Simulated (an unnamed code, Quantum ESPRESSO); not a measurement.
**InAs [001], zinc blende: pulling along c**

The c axis is held at a set length while the cell relaxes sideways. How do the lateral strain and the stress follow? The strained cell has c along the load; unstrained it is a = 4.3066 Å, b = 4.3066 Å, c = 6.0905 Å, α = 90.00°, β = 90.00°, γ = 90.00°, with 4 atoms.

Calculated with Quantum ESPRESSO 7.5, PBEsol, PseudoDojo 0.4.1 norm-conserving potentials, cutoff 1170 eV, Fermi–Dirac smearing 0.02 eV, k-mesh 7×7×5, no spin polarisation, no spin-orbit coupling.

Relaxed positions at 0 %:

```
atom       x       y       z
  In  0.0000  0.0000  0.0000
  In  0.5000  0.5000  0.5000
  As  0.5000  0.0000  0.7500
  As  0.0000  0.5000  0.2500
```

```
ε_c (%)   a (Å)   c (Å)  ε_a (%)  σ (GPa, tension positive)
     −3  4.3562  5.9078    1.151                      −1.22
     −2  4.3399  5.9687    0.773                      −0.80
     −1  4.3238  6.0296    0.400                      −0.37
      0  4.3072  6.0905    0.012                       0.04
      1  4.2923  6.1514   −0.332                       0.52
      3  4.2630  6.2732   −1.014                       1.55
```

**Question.** Fit both responses and give the free strain and the stress at +2 %, a row left out above.

Least squares with y = y0 + y1 ε + y2 ε² (ε in %) gives ε_a = 0.024 + (−0.3618) ε + (0.0052) ε² and σ = 0.06 + (0.459) ε + (0.012) ε² GPa. The linear terms put the ratio of free to applied strain at −0.362 and the Young modulus at 46 GPa.

At +2 % the free strain comes out as −0.679 %. The run itself gives −0.677 %, so the estimate misses by 0.002 %; the fitted rows themselves lie up to 0.012 % off the law.

The stress comes out as 1.02 GPa. The run itself gives 1.03 GPa, so the estimate misses by 0.01 GPa, a rounding's worth.

Along a cube axis ν = C12/(C11 + C12) and Y = (C11 − C12)(C11 + 2C12)/(C11 + C12), so C11 = Y(1 − ν)/[(1 + ν)(1 − 2ν)] = 78 GPa and C12 = 44 GPa.

The same fit over all rows at other levels or in other programs gives the strain ratio = −0.362 with PBEsol (unnamed code) and −0.359 with PBEsol (Quantum ESPRESSO, GBRV).

Measured cost of this study's runs, whether or not they are used above (PBEsol, InAs), on shared hosts:

| program | run | atoms | k-mesh | cutoff | hardware | runs | wall time |
| --- | --- | --- | --- | --- | --- | --- | --- |
| unnamed code | cell relaxation | 2 | 8×8×8 | 600 eV | 4 threads of Arm Neoverse V2 | 1 | 4.7 s |
| unnamed code | cell relaxation | 4 | 7×7×5 | 600 eV | 4 threads of Arm Neoverse V2 | 4 | 14 to 16 s each |
| unnamed code | cell relaxation and bands | 4 | 7×7×5 | 600 eV | 4 threads of Arm Neoverse V2 | 3 | 25 to 28 s each |

[Logs are printed without paths, hosts, clocks, repeated set-up lines and the standing remarks that a program may print on its own settings, such as how far it seeks lower states.]
